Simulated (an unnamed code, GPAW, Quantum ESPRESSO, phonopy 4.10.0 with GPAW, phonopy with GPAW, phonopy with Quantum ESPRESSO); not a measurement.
# Li3HO (Pm-3m): converging finite-displacement phonons, part 2 of 3

Aim: how the phonons of Li3HO (Pm-3m) from displaced cells move with one setting, and at what cost.

Quantum ESPRESSO 7.5; DFT PBE, scalar-relativistic, plane waves, JTH PAW pseudopotentials (first level; the others are named where they enter).

So far, highest optical zone-centre mode (no LO-TO term) (cm⁻¹): step 5 (force constants by phonopy, Quantum ESPRESSO PBE (own cell)) 674.

The structure was built from a prototype and need not be the compound's stable phase.

## 7. Force constants by phonopy, k mesh 8×8×8

Level of this step: DFT PBE, scalar-relativistic, plane waves, GPAW PAW setups (phonopy 4.10.0 with GPAW).

Input file phonons.py:

```python
import numpy as np
import phonopy

ph = phonopy.load('phonopy_disp.yaml', produce_fc=False, is_nac=False)
f = np.load('forces.npy')
ph.forces = f - f.mean(axis=1, keepdims=True)
ph.produce_force_constants()
ph.symmetrize_force_constants()
ph.run_qpoints([[0, 0, 0]])
print('THz', np.round(ph.qpoints.frequencies[0], 3))
ph.set_irreps([0, 0, 0], degeneracy_tolerance=0.05)
ph.show_irreps()
```

Launch:

```sh
$ python phonons.py
```

The program printed:

```text
THz [-8.339 -8.339 -8.339 -0.     0.     0.     4.243  4.243  4.243 16.166
 16.166 16.166 21.653 21.653 21.653]

-------------------------------
  Irreducible representations
-------------------------------
q-point: [0. 0. 0.]
Point group: m-3m
Point group at q-point: m-3m

Original rotation matrices:

     1         2         3         4         5         6
 --------  --------  --------  --------  --------  --------
  1  0  0  -1  0  0   0 -1  0   0  1  0  -1  0  0   1  0  0
  0  1  0   0 -1  0   1  0  0  -1  0  0   0 -1  0   0  1  0
  0  0  1   0  0 -1   0  0  1   0  0 -1   0  0  1   0  0 -1

     7         8         9        10        11        12
 --------  --------  --------  --------  --------  --------
[...]
13        14        15        16        17        18
 --------  --------  --------  --------  --------  --------
[...]
37        38        39        40        41        42
[...]
43        44        45        46        47        48
[...]
Transformation matrix:

 1.000  0.000  0.000
 0.000  1.000  0.000
[...]
C2        sgd       C3        S6        C4        S4
[...]
C3        S6        C2        sgd       C3        S6
[...]
C4        S4        C3        S6        C4        S4
[...]
C3        S6        C2        sgd       C3        S6
 --------  --------  --------  --------  --------  --------
[...]
C2        sgd       C3        S6        C4        S4
 --------  --------  --------  --------  --------  --------
[...]
0  0 -1   0  0  1   0  0 -1   0  0  1   0  0 -1   0  0  1
  0 -1  0   0  1  0  -1  0  0   1  0  0   0  1  0   0 -1  0

Character table:

  1 (  -8.339): T1u
    ( 3,   0.0) ( 3, 180.0) ( 1,   0.0) ( 1, 180.0) ( 1, 180.0) ( 1,   0.0)
    ( 1,   0.0) ( 1, 180.0) ( 1, 180.0) ( 1,   0.0) ( 1, 180.0) ( 1,   0.0)
    ( 1, 180.0) ( 1,   0.0) ( 1, 180.0) ( 1,   0.0) ( 0,   0.0) ( 0,   0.0)
[...]
4 (  -0.000): T1u
[...]
7 (   4.243): T2u
[...]
10 (  16.166): T1u
[...]
13 (  21.653): T1u
[...]
( 0,   0.0) ( 0,   0.0) ( 1, 180.0) ( 1,   0.0) ( 0,   0.0) ( 0,   0.0)
    ( 1, 180.0) ( 1,   0.0) ( 0,   0.0) ( 0,   0.0) ( 1,   0.0) ( 1, 180.0)
```

The highest optical mode goes from 674 cm⁻¹ in the first run to 722 cm⁻¹ in the same cell.

## 8. The two compared: Quantum ESPRESSO PBE JTH PAW 50 (own cell) and GPAW PBE 650, k 8x8x8

Both runs label their modes, so like is set beside like.

Numbers from this step:

| Property | Result |
| --- | --- |
| root-mean-square difference | 30.32 cm⁻¹ |
| largest difference | 48.48 cm⁻¹ |

Optical modes, paired by symmetry label. Frequencies side by side, by row:

```
q (reciprocal lattice)  mode  Quantum ESPRESSO PBE JTH PAW 50 (own cell) (cm⁻¹)  GPAW PBE 650, k 8x8x8 (cm⁻¹)
                 0 0 0     1                                             -286.2                        -278.1
                 0 0 0     2                                             -286.2                        -278.1
                 0 0 0     3                                             -286.2                        -278.1
                 0 0 0     7                                              149.4                         141.6
                 0 0 0     8                                              149.4                         141.6
                 0 0 0     9                                              149.4                         141.6
                 0 0 0    10                                              504.6                         539.2
                 0 0 0    11                                              504.6                         539.2
                 0 0 0    12                                              504.6                         539.2
                 0 0 0    13                                              673.8                         722.3
                 0 0 0    14                                              673.8                         722.3
                 0 0 0    15                                              673.8                         722.3
```

The largest difference on the solved modes is 48.5 cm⁻¹, 7.2 % of the first level's highest frequency, on a mode that goes from 674 to 722 cm⁻¹.

## 9. Forces on displaced atoms, k mesh 2×2×2

Input file forces.py:

```python
import os
import numpy as np
from ase.io import read, write
from gpaw import GPAW, PW, FermiDirac
from glob import glob
from ase.parallel import parprint, world

def calculator(label):
    return GPAW(mode=PW(650), xc='PBE', kpts={'size': (2, 2, 2), 'gamma': True}, occupations=FermiDirac(0.01),
                convergence={'forces': 1e-4, 'density': 1e-7}, maxiter=200, txt=label + '.txt')

forces = []
for name in sorted(glob('POSCAR-*')):
    atoms = read(name, format='vasp')
    atoms.calc = calculator(name.replace('POSCAR', 'disp'))
    forces.append(atoms.get_forces())
    parprint(name, 'energy', round(atoms.get_potential_energy(), 6), 'eV  largest force', round(float(abs(forces[-1]).max()), 5), 'eV/A', flush=True)
if world.rank == 0:
    np.save('forces.npy', np.array(forces))
```

Input file POSCAR:

```
H  O  Li
 1.0000000000000000
     3.7374089000000019    0.0000000000000000    0.0000000000000000
     0.0000000000000000    3.7374089000000019    0.0000000000000000
     0.0000000000000000    0.0000000000000000    3.7374089000000019
 H   O   Li 
   1   1   3
Direct
  0.0000000000000000  0.0000000000000000  0.0000000000000000
  0.5000000000000000  0.5000000000000000  0.5000000000000000
  0.5000000000000000  0.5000000000000000  0.0000000000000000
  0.5000000000000000  0.0000000000000000  0.5000000000000000
  0.0000000000000000  0.5000000000000000  0.5000000000000000
```

Input file displace.py:

```python
import phonopy
from phonopy.interface.calculator import read_crystal_structure, write_supercells_with_displacements

cell, info = read_crystal_structure('POSCAR', interface_mode='vasp')
ph = phonopy.Phonopy(cell, supercell_matrix=[1, 1, 1], primitive_matrix='P')
ph.generate_displacements(distance=0.02)
write_supercells_with_displacements('vasp', ph.supercell, ph.supercells_with_displacements)
ph.save('phonopy_disp.yaml')
print(len(ph.supercells_with_displacements), 'displaced supercells of', len(ph.supercell), 'atoms')
```

Launch:

```sh
$ python displace.py
$ mpirun -n 2 gpaw python forces.py
```

The program printed:

```text
POSCAR-001 energy -19.84055 eV  largest force 0.03372 eV/A
POSCAR-002 energy -19.838549 eV  largest force 0.19867 eV/A
POSCAR-003 energy -19.839414 eV  largest force 0.14978 eV/A
```

The largest force components lie between 0.034 and 0.20 eV/Å.

## 10. Force constants by phonopy, k mesh 2×2×2

phonons.py is that of step 7.

Launch:

```sh
$ python phonons.py
```

The program printed:

```text
THz [-12.624 -12.624 -12.624  -0.     -0.      0.      3.099   3.099   3.099
  15.166  15.166  15.166  21.653  21.653  21.653]

-------------------------------
  Irreducible representations
-------------------------------
q-point: [0. 0. 0.]
Point group: m-3m
Point group at q-point: m-3m

Original rotation matrices:

     1         2         3         4         5         6
 --------  --------  --------  --------  --------  --------
  1  0  0  -1  0  0   0 -1  0   0  1  0  -1  0  0   1  0  0
  0  1  0   0 -1  0   1  0  0  -1  0  0   0 -1  0   0  1  0
  0  0  1   0  0 -1   0  0  1   0  0 -1   0  0  1   0  0 -1

     7         8         9        10        11        12
 --------  --------  --------  --------  --------  --------
[...]
13        14        15        16        17        18
 --------  --------  --------  --------  --------  --------
[...]
37        38        39        40        41        42
[...]
43        44        45        46        47        48
[...]
Transformation matrix:

 1.000  0.000  0.000
[...]
C2        sgd       C3        S6        C4        S4
[...]
C3        S6        C2        sgd       C3        S6
[...]
C4        S4        C3        S6        C4        S4
[...]
C3        S6        C2        sgd       C3        S6
 --------  --------  --------  --------  --------  --------
[...]
C2        sgd       C3        S6        C4        S4
 --------  --------  --------  --------  --------  --------
[...]
0  0 -1   0  0  1   0  0 -1   0  0  1   0  0 -1   0  0  1
  0 -1  0   0  1  0  -1  0  0   1  0  0   0  1  0   0 -1  0

Character table:

  1 ( -12.624): T1u
    ( 3,   0.0) ( 3, 180.0) ( 1,   0.0) ( 1, 180.0) ( 1, 180.0) ( 1,   0.0)
    ( 1,   0.0) ( 1, 180.0) ( 1, 180.0) ( 1,   0.0) ( 1, 180.0) ( 1,   0.0)
    ( 1, 180.0) ( 1,   0.0) ( 1, 180.0) ( 1,   0.0) ( 0,   0.0) ( 0,   0.0)
[...]
4 (  -0.000): T1u
[...]
7 (   3.099): T2u
[...]
10 (  15.166): T1u
[...]
13 (  21.653): T1u
[...]
( 0,   0.0) ( 0,   0.0) ( 1, 180.0) ( 1,   0.0) ( 0,   0.0) ( 0,   0.0)
    ( 1, 180.0) ( 1,   0.0) ( 0,   0.0) ( 0,   0.0) ( 1,   0.0) ( 1, 180.0)
```

The highest optical mode goes from 674 cm⁻¹ in the first run to 722 cm⁻¹ in the same cell.

## 11. The two compared: Quantum ESPRESSO PBE JTH PAW 50 (own cell) and GPAW PBE 650, k 2x2x2

Numbers from this step:

- root-mean-square difference: 75.26 cm⁻¹
- largest difference: 134.9 cm⁻¹

Optical modes, paired by symmetry label. Frequencies side by side, by row:

```
q (reciprocal lattice)  mode  Quantum ESPRESSO PBE JTH PAW 50 (own cell) (cm⁻¹)  GPAW PBE 650, k 2x2x2 (cm⁻¹)
                 0 0 0     1                                             -286.2                        -421.1
                 0 0 0     2                                             -286.2                        -421.1
                 0 0 0     3                                             -286.2                        -421.1
                 0 0 0     7                                              149.4                         103.4
                 0 0 0     8                                              149.4                         103.4
                 0 0 0     9                                              149.4                         103.4
                 0 0 0    10                                              504.6                         505.9
                 0 0 0    11                                              504.6                         505.9
                 0 0 0    12                                              504.6                         505.9
                 0 0 0    13                                              673.8                         722.3
                 0 0 0    14                                              673.8                         722.3
                 0 0 0    15                                              673.8                         722.3
```

The largest difference on the solved modes is 134.9 cm⁻¹, 20 % of the first level's highest frequency, on a mode that goes from 286i to 421i cm⁻¹.

## 12. Displaced cells, k mesh 3×3×3

forces.py: that of step 9 with these lines changed.

```diff
@@ -8,3 +8,3 @@
 def calculator(label):
-    return GPAW(mode=PW(650), xc='PBE', kpts={'size': (2, 2, 2), 'gamma': True}, occupations=FermiDirac(0.01),
+    return GPAW(mode=PW(650), xc='PBE', kpts={'size': (3, 3, 3), 'gamma': True}, occupations=FermiDirac(0.01),
                 convergence={'forces': 1e-4, 'density': 1e-7}, maxiter=200, txt=label + '.txt')
```

POSCAR is that of step 9.

displace.py is that of step 9.

Launch:

```sh
$ python displace.py
$ mpirun -n 2 gpaw python forces.py
```

The program printed:

```text
POSCAR-001 energy -19.917878 eV  largest force 0.03434 eV/A
POSCAR-002 energy -19.915908 eV  largest force 0.20472 eV/A
POSCAR-003 energy -19.916809 eV  largest force 0.14926 eV/A
```

The largest force components lie between 0.034 and 0.20 eV/Å.

## 13. Force constants by phonopy, k mesh 3×3×3

phonons.py is that of step 10.

Launch:

```sh
$ python phonons.py
```

The program printed:

```text
THz [-8.067 -8.067 -8.067 -0.     0.     0.     4.239  4.239  4.239 16.2
 16.2   16.2   21.642 21.642 21.642]

-------------------------------
  Irreducible representations
-------------------------------
q-point: [0. 0. 0.]
Point group: m-3m
Point group at q-point: m-3m

Original rotation matrices:

     1         2         3         4         5         6
 --------  --------  --------  --------  --------  --------
  1  0  0  -1  0  0   0 -1  0   0  1  0  -1  0  0   1  0  0
  0  1  0   0 -1  0   1  0  0  -1  0  0   0 -1  0   0  1  0
  0  0  1   0  0 -1   0  0  1   0  0 -1   0  0  1   0  0 -1

     7         8         9        10        11        12
 --------  --------  --------  --------  --------  --------
[...]
13        14        15        16        17        18
 --------  --------  --------  --------  --------  --------
[...]
37        38        39        40        41        42
[...]
43        44        45        46        47        48
[...]
Transformation matrix:

 1.000  0.000  0.000
 0.000  1.000  0.000
[...]
C2        sgd       C3        S6        C4        S4
[...]
C3        S6        C2        sgd       C3        S6
[...]
C4        S4        C3        S6        C4        S4
[...]
C3        S6        C2        sgd       C3        S6
 --------  --------  --------  --------  --------  --------
[...]
C2        sgd       C3        S6        C4        S4
 --------  --------  --------  --------  --------  --------
[...]
0  0 -1   0  0  1   0  0 -1   0  0  1   0  0 -1   0  0  1
  0 -1  0   0  1  0  -1  0  0   1  0  0   0  1  0   0 -1  0

Character table:

  1 (  -8.067): T1u
    ( 3,   0.0) ( 3, 180.0) ( 1,   0.0) ( 1, 180.0) ( 1, 180.0) ( 1,   0.0)
    ( 1,   0.0) ( 1, 180.0) ( 1, 180.0) ( 1,   0.0) ( 1, 180.0) ( 1,   0.0)
    ( 1, 180.0) ( 1,   0.0) ( 1, 180.0) ( 1,   0.0) ( 0,   0.0) ( 0,   0.0)
[...]
4 (  -0.000): T1u
[...]
7 (   4.239): T2u
[...]
10 (  16.200): T1u
[...]
13 (  21.642): T1u
[...]
( 0,   0.0) ( 0,   0.0) ( 1, 180.0) ( 1,   0.0) ( 0,   0.0) ( 0,   0.0)
    ( 1, 180.0) ( 1,   0.0) ( 0,   0.0) ( 0,   0.0) ( 1,   0.0) ( 1, 180.0)
```

The highest optical mode goes from 674 cm⁻¹ in the first run to 722 cm⁻¹ in the same cell.

## 14. The two compared: Quantum ESPRESSO PBE JTH PAW 50 (own cell) and GPAW PBE 650, k 3x3x3

Worked out from the results:

```
root-mean-square difference : 31.44 cm⁻¹
largest difference          : 48.1 cm⁻¹
```

Optical modes, paired by symmetry label. Frequencies side by side, by row:

```
q (reciprocal lattice)  mode  Quantum ESPRESSO PBE JTH PAW 50 (own cell) (cm⁻¹)  GPAW PBE 650, k 3x3x3 (cm⁻¹)
                 0 0 0     1                                             -286.2                        -269.1
                 0 0 0     2                                             -286.2                        -269.1
                 0 0 0     3                                             -286.2                        -269.1
                 0 0 0     7                                              149.4                         141.4
                 0 0 0     8                                              149.4                         141.4
                 0 0 0     9                                              149.4                         141.4
                 0 0 0    10                                              504.6                         540.4
                 0 0 0    11                                              504.6                         540.4
                 0 0 0    12                                              504.6                         540.4
                 0 0 0    13                                              673.8                         721.9
                 0 0 0    14                                              673.8                         721.9
                 0 0 0    15                                              673.8                         721.9
```

The largest difference on the solved modes is 48.1 cm⁻¹, 7.1 % of the first level's highest frequency, on a mode that goes from 674 to 722 cm⁻¹.

## 15. Forces on displaced atoms, k mesh 4×4×4

forces.py: that of step 12 with these lines changed.

```diff
@@ -8,3 +8,3 @@
 def calculator(label):
-    return GPAW(mode=PW(650), xc='PBE', kpts={'size': (3, 3, 3), 'gamma': True}, occupations=FermiDirac(0.01),
+    return GPAW(mode=PW(650), xc='PBE', kpts={'size': (4, 4, 4), 'gamma': True}, occupations=FermiDirac(0.01),
                 convergence={'forces': 1e-4, 'density': 1e-7}, maxiter=200, txt=label + '.txt')
```

POSCAR is that of step 12.

displace.py is that of step 12.

Launch:

```sh
$ python displace.py
$ mpirun -n 2 gpaw python forces.py
```

The program printed:

```text
POSCAR-001 energy -19.916553 eV  largest force 0.03445 eV/A
POSCAR-002 energy -19.914575 eV  largest force 0.20497 eV/A
POSCAR-003 energy -19.915478 eV  largest force 0.14939 eV/A
```

The largest force components lie between 0.034 and 0.20 eV/Å.

## 16. Force constants by phonopy, k mesh 4×4×4

phonons.py is that of step 13.

Launch:

```sh
$ python phonons.py
```

The program printed:

```text
THz [-8.436 -8.436 -8.436 -0.    -0.     0.     4.235  4.235  4.235 16.144
 16.144 16.144 21.653 21.653 21.653]

-------------------------------
  Irreducible representations
-------------------------------
q-point: [0. 0. 0.]
Point group: m-3m
Point group at q-point: m-3m

Original rotation matrices:

     1         2         3         4         5         6
 --------  --------  --------  --------  --------  --------
  1  0  0  -1  0  0   0 -1  0   0  1  0  -1  0  0   1  0  0
  0  1  0   0 -1  0   1  0  0  -1  0  0   0 -1  0   0  1  0
  0  0  1   0  0 -1   0  0  1   0  0 -1   0  0  1   0  0 -1

     7         8         9        10        11        12
 --------  --------  --------  --------  --------  --------
[...]
13        14        15        16        17        18
 --------  --------  --------  --------  --------  --------
[...]
37        38        39        40        41        42
[...]
43        44        45        46        47        48
[...]
Transformation matrix:

 1.000  0.000  0.000
 0.000  1.000  0.000
[...]
C2        sgd       C3        S6        C4        S4
[...]
C3        S6        C2        sgd       C3        S6
[...]
C4        S4        C3        S6        C4        S4
[...]
C3        S6        C2        sgd       C3        S6
 --------  --------  --------  --------  --------  --------
[...]
C2        sgd       C3        S6        C4        S4
 --------  --------  --------  --------  --------  --------
[...]
0  0 -1   0  0  1   0  0 -1   0  0  1   0  0 -1   0  0  1
  0 -1  0   0  1  0  -1  0  0   1  0  0   0  1  0   0 -1  0

Character table:

  1 (  -8.436): T1u
    ( 3,   0.0) ( 3, 180.0) ( 1,   0.0) ( 1, 180.0) ( 1, 180.0) ( 1,   0.0)
    ( 1,   0.0) ( 1, 180.0) ( 1, 180.0) ( 1,   0.0) ( 1, 180.0) ( 1,   0.0)
    ( 1, 180.0) ( 1,   0.0) ( 1, 180.0) ( 1,   0.0) ( 0,   0.0) ( 0,   0.0)
[...]
4 (  -0.000): T1u
[...]
7 (   4.235): T2u
[...]
10 (  16.144): T1u
[...]
13 (  21.653): T1u
[...]
( 0,   0.0) ( 0,   0.0) ( 1, 180.0) ( 1,   0.0) ( 0,   0.0) ( 0,   0.0)
    ( 1, 180.0) ( 1,   0.0) ( 0,   0.0) ( 0,   0.0) ( 1,   0.0) ( 1, 180.0)
```

The highest optical mode goes from 674 cm⁻¹ in the first run to 722 cm⁻¹ in the same cell.

## 17. The two compared: Quantum ESPRESSO PBE JTH PAW 50 (own cell) and GPAW PBE 650, k 4x4x4

Worked out from the results:

- root-mean-square difference: 29.96 cm⁻¹
- largest difference: 48.46 cm⁻¹

Optical modes, paired by symmetry label. Frequencies side by side, by row:

```
q (reciprocal lattice)  mode  Quantum ESPRESSO PBE JTH PAW 50 (own cell) (cm⁻¹)  GPAW PBE 650, k 4x4x4 (cm⁻¹)
                 0 0 0     1                                             -286.2                        -281.4
                 0 0 0     2                                             -286.2                        -281.4
                 0 0 0     3                                             -286.2                        -281.4
                 0 0 0     7                                              149.4                         141.3
                 0 0 0     8                                              149.4                         141.3
                 0 0 0     9                                              149.4                         141.3
                 0 0 0    10                                              504.6                         538.5
                 0 0 0    11                                              504.6                         538.5
                 0 0 0    12                                              504.6                         538.5
                 0 0 0    13                                              673.8                         722.2
                 0 0 0    14                                              673.8                         722.2
                 0 0 0    15                                              673.8                         722.2
```

The largest difference on the solved modes is 48.5 cm⁻¹, 7.2 % of the first level's highest frequency, on a mode that goes from 674 to 722 cm⁻¹.

(Part 2 of 3 ends here.)

[Host names and launcher messages were left out of these logs when they were recorded.]

[Logs are printed without paths, hosts, clocks, repeated set-up lines and the standing remarks that a program may print on its own settings, such as how far it seeks lower states.]

[Hosts, paths, dates, database ids (printed as entryN), source tags and the programs' standing remarks are cut or masked in the printed files.]
